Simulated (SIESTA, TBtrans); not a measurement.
# Green-function transport: 2 layers of MgO(001) between V(100) leads (relaxed at zero bias, lead layers held)

Which level of theory is enough for the transmission of 2 layers of MgO(001) between V(100) leads (relaxed at zero bias, lead layers held)? The current runs along the third cell vector; the first and last atoms are layers of the leads.

Calculated with SIESTA 5.4.2 and TBtrans 5.4.2; PBE, numerical atomic orbitals (DZP), PseudoDojo norm-conserving files converted to PSML; other levels are named step by step, in the first sound run; inputs show where later runs differ.

## Step 1: The starting structure

The cell holds 20 atoms: 16 V, 2 O and 2 Mg. Cell: a = 2.990 Å, b = 2.990 Å, c = 28.845 Å, α = 90.0°, β = 90.0°, γ = 90.0°. Regions: left electrode layer, 6 atoms (6 V); scattering region, 8 atoms (4 V, 2 O and 2 Mg); right electrode layer, 6 atoms (6 V). The structure's axis is c.

## Step 2: Relaxing the channel

The cell was put together by a script, and a conductance hangs on how the channel binds, so the channel relaxes first, in a cell of fixed length. The input lists the atoms that are held; the electrode layers are among them, since they must match the electrode run.

Contents of RELAX.fdf:

```
SystemLabel RELAX
NumberOfAtoms 20
NumberOfSpecies 3
%block ChemicalSpeciesLabel
  1 23 V
  2 8 O
  3 12 Mg
%endblock ChemicalSpeciesLabel
LatticeConstant 1.0 Ang
%block LatticeVectors
  2.990000 0.000000 0.000000
  0.000000 2.990000 0.000000
  0.000000 0.000000 28.845000
%endblock LatticeVectors
AtomicCoordinatesFormat Ang
%block AtomicCoordinatesAndAtomicSpecies
  0.000000 0.000000 0.747500 1
  1.495000 1.495000 2.242500 1
  0.000000 0.000000 3.737500 1
  1.495000 1.495000 5.232500 1
  0.000000 0.000000 6.727500 1
  1.495000 1.495000 8.222500 1
  0.000000 0.000000 9.717500 1
  1.495000 1.495000 11.212500 1
  1.495000 1.495000 13.362500 2
  0.000000 0.000000 13.362500 3
  0.000000 0.000000 15.482500 2
  1.495000 1.495000 15.482500 3
  0.000000 0.000000 17.632500 1
  1.495000 1.495000 19.127500 1
  0.000000 0.000000 20.622500 1
  1.495000 1.495000 22.117500 1
  0.000000 0.000000 23.612500 1
  1.495000 1.495000 25.107500 1
  0.000000 0.000000 26.602500 1
  1.495000 1.495000 28.097500 1
%endblock AtomicCoordinatesAndAtomicSpecies
XC.Functional GGA
XC.Authors PBE
PAO.BasisSize DZP
PAO.EnergyShift 0.01 Ry
PAO.SplitNorm 0.15
Mesh.Cutoff 200 Ry
ElectronicTemperature 1200 K
Spin non-polarized
MaxSCFIterations 100
SCF.MustConverge false
SCF.DM.Tolerance 0.001
SCF.H.Tolerance 0.01 eV
SCF.Mixer.Method Pulay
SCF.Mixer.Weight 0.1
SCF.Mixer.History 8
WriteMullikenPop 1
%block kgrid.MonkhorstPack
  4 0 0 0.0
  0 4 0 0.0
  0 0 1 0.0
%endblock kgrid.MonkhorstPack
Diag.ParallelOverK true
MD.TypeOfRun Broyden
MD.Steps 14
MD.MaxForceTol 0.1 eV/Ang
MD.MaxDispl 0.15 Ang
Geometry.Must.Converge false
WriteForces true
WriteMDXmol true
%block Geometry.Constraints
  atom [1 -- 6]
  atom [15 -- 20]
%endblock Geometry.Constraints
```

Started as:

```console
$ OMP_NUM_THREADS=1 mpirun -n 4 siesta RELAX.fdf > relax.out
```

The program printed:

```text
[set-up: chosen lines alone; mixer, timer, moment and ruler lines and repeats of a warning are left out throughout]
                           *  WELCOME TO SIESTA  *
reinit: Reading from file RELAX.fdf
reinit: System Label: RELAX
Semicore shell(s) with  8 electrons included in the valence for V
Semicore shell(s) with  8 electrons included in the valence for Mg
%block PAO.Basis                 # Define Basis set
# WARNING: This information might be incomplete!
V                     5                    # Species label, number of l-shells
 n=3   0   1                         # n, l, Nzeta
   2.705
   1.000
 n=4   0   2                         # n, l, Nzeta
   7.341      5.463
   1.000      1.000
 n=3   1   1                         # n, l, Nzeta
   3.021
   1.000
 n=4   1   1                         # n, l, Nzeta
   7.341
   1.000
 n=3   2   2                         # n, l, Nzeta
   4.839      3.154
   1.000      1.000
O                     2                    # Species label, number of l-shells
 n=2   0   2                         # n, l, Nzeta
   3.532      2.299
   1.000      1.000
 n=2   1   2 P   1                   # n, l, Nzeta, Polarization, NzetaPol
   4.300      2.782
   1.000      1.000
Mg                    4                    # Species label, number of l-shells
 n=2   0   1                         # n, l, Nzeta
   2.332
   1.000
 n=3   0   2                         # n, l, Nzeta
   7.124      5.248
   1.000      1.000
 n=2   1   1                         # n, l, Nzeta
   2.593
   1.000
 n=3   1   1                         # n, l, Nzeta
   7.124
   1.000
%endblock PAO.Basis
siesta: System type = bulk
initatomlists: Number of atoms, orbitals, and projectors:     20   348   330
redata: Spin configuration                          = none
redata: Mesh Cutoff                                 =   200.0000 Ry
redata: Max. number of SCF Iter                     =      100
Total number of electrons:   240.000000
siesta: k-grid: Number of k-points = 11
  [ 1 -- 6 ]
  [ 15 -- 20 ]
                        Begin Broyden opt. move =      0
Attempting to read DM from file... Failed...
InitMesh: MESH = 30 x 30 x 250 = 225000
InitMesh: Mesh cutoff (required, used) =   200.000   207.606 Ry
[...]
iscf     Eharris(eV)        E_KS(eV)     FreeEng(eV)     dDmax    Ef(eV) dHmax(eV)
   scf:    1   -35455.003261   -36041.081568   -36041.551406  1.301144 -5.062095104.799336
   scf:    2   116531.771856    12851.341102    12851.020796  8.691361 -4.113928**********
   scf:    3   -37048.798555   -35819.365573   -35820.070769  8.528024 -5.035376 89.101708
   scf:    4   -36127.485720   -36231.286505   -36231.970586  0.862845 -5.201626 22.007848
   scf:    5   -36240.978314   -36242.671453   -36243.304608  0.138120 -5.283981 16.664817
   scf:    6   -36252.377026   -36251.354540   -36252.121799  0.118696 -5.522909  8.299922
   scf:    7   -36256.154322   -36255.808302   -36256.637470  0.101164 -5.766209  7.642212
   scf:    8   -36256.087168   -36256.758569   -36257.630982  0.062443 -5.950915  8.350072
   scf:    9   -36257.395877   -36257.426242   -36258.320808  0.029335 -5.950665  4.074942
   scf:   10   -36257.519002   -36257.596509   -36258.500500  0.015260 -5.952228  1.534530
   scf:   11   -36256.236079   -36257.230330   -36258.116858  0.021860 -5.944083  5.730634
   scf:   12   -36257.675587   -36257.638816   -36258.538998  0.020207 -5.942780  1.487244
[... 221 or more further cycles, with the geometry moves between them ...]
   scf:    7   -36257.830332   -36255.038665   -36255.832368  0.018376 -6.023323 13.154663
   scf:    8   -36257.850532   -36256.590748   -36257.392499  0.012585 -6.021687  9.151091
   scf:    9   -36257.447610   -36257.041403   -36257.845872  0.003981 -6.021429  7.542065
   scf:   10   -36258.187217   -36257.941958   -36258.758330  0.016873 -6.021067  1.339859
   scf:   11   -36257.914612   -36257.958344   -36258.777643  0.004848 -6.020859  0.662946
   scf:   12   -36257.958119   -36257.958299   -36258.777600  0.000431 -6.020844  0.649162
   scf:   13   -36257.971193   -36257.966787   -36258.784871  0.002059 -6.021467  0.215754
   scf:   14   -36257.968514   -36257.967919   -36258.785591  0.000681 -6.021759  0.049441
   scf:   15   -36257.967862   -36257.967896   -36258.785605  0.000184 -6.022118  0.041635
   scf:   16   -36257.968005   -36257.967966   -36258.785619  0.000155 -6.022208  0.035078
   scf:   17   -36257.968016   -36257.968002   -36258.785635  0.000109 -6.022264  0.017196
   scf:   18   -36257.968047   -36257.968027   -36258.785641  0.000114 -6.022322  0.004098
SCF Convergence by DM+H criterion
max |DM_out - DM_in|         :     0.0001138692
max |H_out - H_in|      (eV) :     0.0040981347
SCF cycle converged after 18 iterations
[...]
siesta: E_KS(eV) =           -36257.9680
[...]
Max    0.088683    constrained
[...]
outcoor: Relaxed atomic coordinates (Ang):
[...]
siesta: Final energy (eV):
siesta:  Band Struct. =   -8192.148854
siesta:       Kinetic =   15741.430136
siesta:       Hartree =    9200.421996
siesta:         Edftu =       0.000000
siesta:       Eso     =       0.000000
siesta:    Ext. field =       0.000000
siesta:         Exch. =   -5299.845757
siesta:         Corr. =    -347.322291
siesta:     Bulk bias =       0.000000
siesta:   Exch.-corr. =   -5647.168048
siesta:  Ion-electron =  -36484.261382
siesta:       Ion-ion =  -19068.390730
siesta:       Ekinion =       0.000000
siesta: D3 dispersion =       0.000000
siesta:         Total =  -36257.968027
siesta:         Fermi =      -6.022322
siesta: Atomic forces (eV/Ang):
siesta:      1    0.000000   -0.000000   -0.041338
siesta:      2   -0.000000   -0.000000    0.030169
siesta:      3   -0.000000    0.000000   -0.060881
siesta:      4    0.000000   -0.000000    0.058383
siesta:      5    0.000000    0.000000   -0.075869
siesta:      6   -0.000000    0.000000    0.319769
siesta:      7    0.000000   -0.000000   -0.083648
siesta:      8   -0.000000    0.000000   -0.012418
siesta:      9   -0.000000   -0.000001   -0.088683
siesta:     10    0.000000    0.000001   -0.076953
siesta:     11   -0.000000   -0.000000    0.088642
siesta:     12    0.000000    0.000000    0.079262
siesta:     13   -0.000001    0.000000    0.008062
siesta:     14    0.000001   -0.000000    0.087112
siesta:     15   -0.000000    0.000000   -0.320121
siesta:     16   -0.000000    0.000000    0.075656
siesta:     17    0.000000   -0.000000   -0.058634
siesta:     18   -0.000000    0.000000    0.060754
siesta:     19    0.000000   -0.000000   -0.029906
siesta:     20   -0.000000   -0.000000    0.041879
siesta: ----------------------------------------
siesta:    Tot   -0.000000    0.000001    0.001239
[...]
WARNING: BASIS_ENTHALPY and BASIS_HARRIS_ENTHALPY files are deprecated. They will be removed in future releases.
[...]
Mulliken Atomic Populations:
Atom #   charge [q] valence [e]  Species
     1     0.001679   12.998321  V
     2    -0.002392   13.002392  V
     3     0.000414   12.999586  V
     4     0.000571   12.999429  V
     5    -0.001260   13.001260  V
     6     0.009225   12.990775  V
     7    -0.021666   13.021666  V
     8     0.186114   12.813886  V
     9    -0.815840    6.815840  O
    10     0.643031    9.356969  Mg
    11    -0.815750    6.815750  O
    12     0.643297    9.356703  Mg
    13     0.186217   12.813783  V
    14    -0.021792   13.021792  V
    15     0.009203   12.990797  V
    16    -0.001242   13.001242  V
    17     0.000579   12.999421  V
    18     0.000391   12.999609  V
    19    -0.002440   13.002440  V
    20     0.001660   12.998340  V
--------------------
 Total     0.000000
[...]
Job completed
Job completed
```

Elapsed: 9.6 min, on 4 MPI ranks of Arm Neoverse N1, shared host; peak memory 1 GiB.

The steps of the relaxation:

| step | energy less that of the first step (eV) |
| --- | --- |
| 1 | 0.0000 |
| 2 | -0.1083 |
| 3 | -0.2524 |
| 4 | -0.2746 |
| 5 | -0.2945 |
| 6 | -0.3036 |
| 7 | -0.3044 |
| 8 | -0.3035 |

The atoms that moved most (Å):

| atom | dx | dy | dz | length |
| --- | --- | --- | --- | --- |
| V13 | 0.000 | 0.000 | 0.100 | 0.100 |
| V8 | 0.000 | 0.000 | -0.100 | 0.100 |
| Mg10 | 0.000 | 0.000 | -0.074 | 0.074 |
| V14 | 0.000 | 0.000 | -0.074 | 0.074 |
| Mg12 | 0.000 | 0.000 | 0.074 | 0.074 |
| V7 | 0.000 | 0.000 | 0.074 | 0.074 |
| O11 | 0.000 | 0.000 | 0.024 | 0.024 |
| O9 | 0.000 | 0.000 | -0.024 | 0.024 |

Final coordinates:

```cif
data_structure
_symmetry_space_group_name_H-M 'P 1'
_symmetry_Int_Tables_number 1
_cell_length_a 2.9900
_cell_length_b 2.9900
_cell_length_c 28.8450
_cell_angle_alpha 90.000
_cell_angle_beta 90.000
_cell_angle_gamma 90.000
_cell_volume 257.88
loop_
_atom_site_label
_atom_site_type_symbol
_atom_site_fract_x
_atom_site_fract_y
_atom_site_fract_z
_atom_site_occupancy
V1 V 0.00000 0.00000 0.02591 1
V2 V 0.50000 0.50000 0.07774 1
V3 V 0.00000 0.00000 0.12957 1
V4 V 0.50000 0.50000 0.18140 1
V5 V 0.00000 0.00000 0.23323 1
V6 V 0.50000 0.50000 0.28506 1
V7 V 0.00000 0.00000 0.33945 1
V8 V 0.50000 0.50000 0.38526 1
O9 O 0.50000 0.50000 0.46242 1
Mg10 Mg 0.00000 0.00000 0.46068 1
O11 O 0.00000 0.00000 0.53759 1
Mg12 Mg 0.50000 0.50000 0.53932 1
V13 V 0.00000 0.00000 0.61475 1
V14 V 0.50000 0.50000 0.66054 1
V15 V 0.00000 0.00000 0.71494 1
V16 V 0.50000 0.50000 0.76677 1
V17 V 0.00000 0.00000 0.81860 1
V18 V 0.50000 0.50000 0.87043 1
V19 V 0.00000 0.00000 0.92226 1
V20 V 0.50000 0.50000 0.97409 1
```

This step gave:

```
free energy                            : -36258.7856 eV
Fermi energy                           : -6.022 eV
orbitals                               : 348
largest force component on a free atom : 0.08868 eV/Å
geometry steps                         : 9
```

The path lists 8 of the run's 9 geometries; the energy of the last one is missing from the table. From the first geometry to the last the energy changes by -0.301 eV.

## Step 3: The electrode

This step: PBE, numerical atomic orbitals (DZP), PseudoDojo norm-conserving files converted to PSML; periodic bulk run (SIESTA 5.4.2).

System of this step: principal layer of the lead. The cell holds 6 atoms: 6 V. Its edges and angles: a = 2.990 Å, b = 2.990 Å, c = 8.970 Å, α = 90.0°, β = 90.0°, γ = 90.0°. The structure's axis is c.

The half-infinite leads enter through self-energies, which come from the Hamiltonian of one bulk principal layer. This run also gives the lead's Fermi level, to which the junction is matched.

Contents of ELEC.fdf:

```
SystemLabel ELEC
NumberOfAtoms 6
NumberOfSpecies 3
%block ChemicalSpeciesLabel
  1 23 V
  2 8 O
  3 12 Mg
%endblock ChemicalSpeciesLabel
LatticeConstant 1.0 Ang
%block LatticeVectors
  2.990000 0.000000 0.000000
  0.000000 2.990000 0.000000
  0.000000 0.000000 8.970000
%endblock LatticeVectors
AtomicCoordinatesFormat Ang
%block AtomicCoordinatesAndAtomicSpecies
  0.000000 0.000000 0.747500 1
  1.495000 1.495000 2.242500 1
  0.000000 0.000000 3.737500 1
  1.495000 1.495000 5.232500 1
  0.000000 0.000000 6.727500 1
  1.495000 1.495000 8.222500 1
%endblock AtomicCoordinatesAndAtomicSpecies
XC.Functional GGA
XC.Authors PBE
PAO.BasisSize DZP
PAO.EnergyShift 0.01 Ry
PAO.SplitNorm 0.15
Mesh.Cutoff 300 Ry
ElectronicTemperature 300 K
Spin non-polarized
MaxSCFIterations 200
SCF.MustConverge true
SCF.DM.Tolerance 0.0001
SCF.H.Tolerance 0.001 eV
SCF.Mixer.Method Pulay
SCF.Mixer.Weight 0.05
SCF.Mixer.History 10
WriteMullikenPop 1
%block kgrid.MonkhorstPack
  10 0 0 0.0
  0 10 0 0.0
  0 0 12 0.0
%endblock kgrid.MonkhorstPack
Diag.ParallelOverK true
TS.HS.Save true
TS.DE.Save true
```

Started as:

```console
$ OMP_NUM_THREADS=1 mpirun -n 4 siesta ELEC.fdf > periodic.lead.out
```

The program printed:

```text
[set-up: chosen lines alone; mixer, timer, moment and ruler lines and repeats of a warning are left out throughout]
                           *  WELCOME TO SIESTA  *
reinit: Reading from file ELEC.fdf
reinit: System Label: ELEC
Semicore shell(s) with  8 electrons included in the valence for V
Semicore shell(s) with  8 electrons included in the valence for Mg
%block PAO.Basis                 # Define Basis set
# WARNING: This information might be incomplete!
V                     5                    # Species label, number of l-shells
 n=3   0   1                         # n, l, Nzeta
   2.705
   1.000
 n=4   0   2                         # n, l, Nzeta
   7.341      5.463
   1.000      1.000
 n=3   1   1                         # n, l, Nzeta
   3.021
   1.000
 n=4   1   1                         # n, l, Nzeta
   7.341
   1.000
 n=3   2   2                         # n, l, Nzeta
   4.839      3.154
   1.000      1.000
O                     2                    # Species label, number of l-shells
 n=2   0   2                         # n, l, Nzeta
   3.532      2.299
   1.000      1.000
 n=2   1   2 P   1                   # n, l, Nzeta, Polarization, NzetaPol
   4.300      2.782
   1.000      1.000
Mg                    4                    # Species label, number of l-shells
 n=2   0   1                         # n, l, Nzeta
   2.332
   1.000
 n=3   0   2                         # n, l, Nzeta
   7.124      5.248
   1.000      1.000
 n=2   1   1                         # n, l, Nzeta
   2.593
   1.000
 n=3   1   1                         # n, l, Nzeta
   7.124
   1.000
%endblock PAO.Basis
siesta: System type = bulk
initatomlists: Number of atoms, orbitals, and projectors:      6   114   108
redata: Spin configuration                          = none
redata: Mesh Cutoff                                 =   300.0000 Ry
redata: Max. number of SCF Iter                     =      200
Total number of electrons:    78.000000
siesta: k-grid: Number of k-points = 660
Attempting to read DM from file... Failed...
InitMesh: MESH = 32 x 32 x 96 = 98304
InitMesh: Mesh cutoff (required, used) =   300.000   316.563 Ry
[...]
iscf     Eharris(eV)        E_KS(eV)     FreeEng(eV)     dDmax    Ef(eV) dHmax(eV)
   scf:    1   -11959.954222   -12036.269662   -12036.288496  1.303926 -5.269869  7.594590
   scf:    2   -12040.574528   -12038.461755   -12038.480502  0.026254 -5.426381  6.708131
   scf:    3   -12049.135493   -12046.202257   -12046.229291  0.187961 -6.685976  0.128820
   scf:    4   -12046.207005   -12046.207842   -12046.234335  0.006885 -6.641544  0.111483
   scf:    5   -12046.210424   -12046.209485   -12046.236016  0.011800 -6.669120  0.005116
   scf:    6   -12046.209677   -12046.209600   -12046.236062  0.001304 -6.667695  0.010356
   scf:    7   -12046.209608   -12046.209605   -12046.236071  0.000466 -6.670998  0.002498
   scf:    8   -12046.209602   -12046.209603   -12046.236072  0.000039 -6.671396  0.001246
   scf:    9   -12046.209603   -12046.209603   -12046.236072  0.000005 -6.671455  0.001036
mix: Pulay -- inversion failed, > SVD [rank/size] 4 / 8
   scf:   10   -12046.209603   -12046.209603   -12046.236072  0.000049 -6.671114  0.001761
   scf:   11   -12046.209603   -12046.209603   -12046.236072  0.000008 -6.671075  0.001820
   scf:   12   -12046.209600   -12046.209601   -12046.236072  0.000051 -6.671513  0.000526
SCF Convergence by DM+H criterion
max |DM_out - DM_in|         :     0.0000507764
max |H_out - H_in|      (eV) :     0.0005260529
SCF cycle converged after 12 iterations
[...]
siesta: E_KS(eV) =           -12046.2096
[...]
Max    0.000000    constrained
[...]
siesta: Final energy (eV):
siesta:  Band Struct. =   -2677.860837
siesta:       Kinetic =    4985.191040
siesta:       Hartree =    2337.886628
siesta:         Edftu =       0.000000
siesta:       Eso     =       0.000000
siesta:    Ext. field =       0.000000
siesta:         Exch. =   -1753.594513
siesta:         Corr. =    -116.062084
siesta:     Bulk bias =       0.000000
siesta:   Exch.-corr. =   -1869.656597
siesta:  Ion-electron =  -10451.710813
siesta:       Ion-ion =   -7047.919859
siesta:       Ekinion =       0.000000
siesta: D3 dispersion =       0.000000
siesta:         Total =  -12046.209601
siesta:         Fermi =      -6.671513
[...]
WARNING: BASIS_ENTHALPY and BASIS_HARRIS_ENTHALPY files are deprecated. They will be removed in future releases.
[...]
Mulliken Atomic Populations:
Atom #   charge [q] valence [e]  Species
     1    -0.000000   13.000000  V
     2     0.000000   13.000000  V
     3     0.000000   13.000000  V
     4    -0.000000   13.000000  V
     5    -0.000000   13.000000  V
     6     0.000000   13.000000  V
--------------------
 Total    -0.000000
[...]
Job completed
Job completed
```

Wall time 55 s (4 MPI ranks); peak memory 0.78 GiB.

Numbers from this step:

```
free energy                                    : -12046.2361 eV
Fermi energy                                   : -6.672 eV
orbitals                                       : 114
largest coupling past the next principal layer : 0 eV
```

SIESTA lists orbital radii in bohr. The longest on the lead's atoms, 7.34 bohr, is 3.88 Å, so two such orbitals overlap up to 7.77 Å; the nearest atoms of layers two apart are 10.68 Å apart. The projectors of the pseudopotentials let the Hamiltonian reach a little farther than the overlap.

A principal layer may touch only the next one. The stored Hamiltonian has no element past the next layer.

(Part 1 of 3 ends here.)

[Logs are printed without paths, hosts, clocks, repeated set-up lines and the standing remarks that a program may print on its own settings, such as how far it seeks lower states.]

[Hosts, paths, dates, database ids (printed as entryN), source tags and the programs' standing remarks are cut or masked in the printed files.]

[The hand estimate by Mott's formula is printed only where it lies within 25 % of the full integral.]
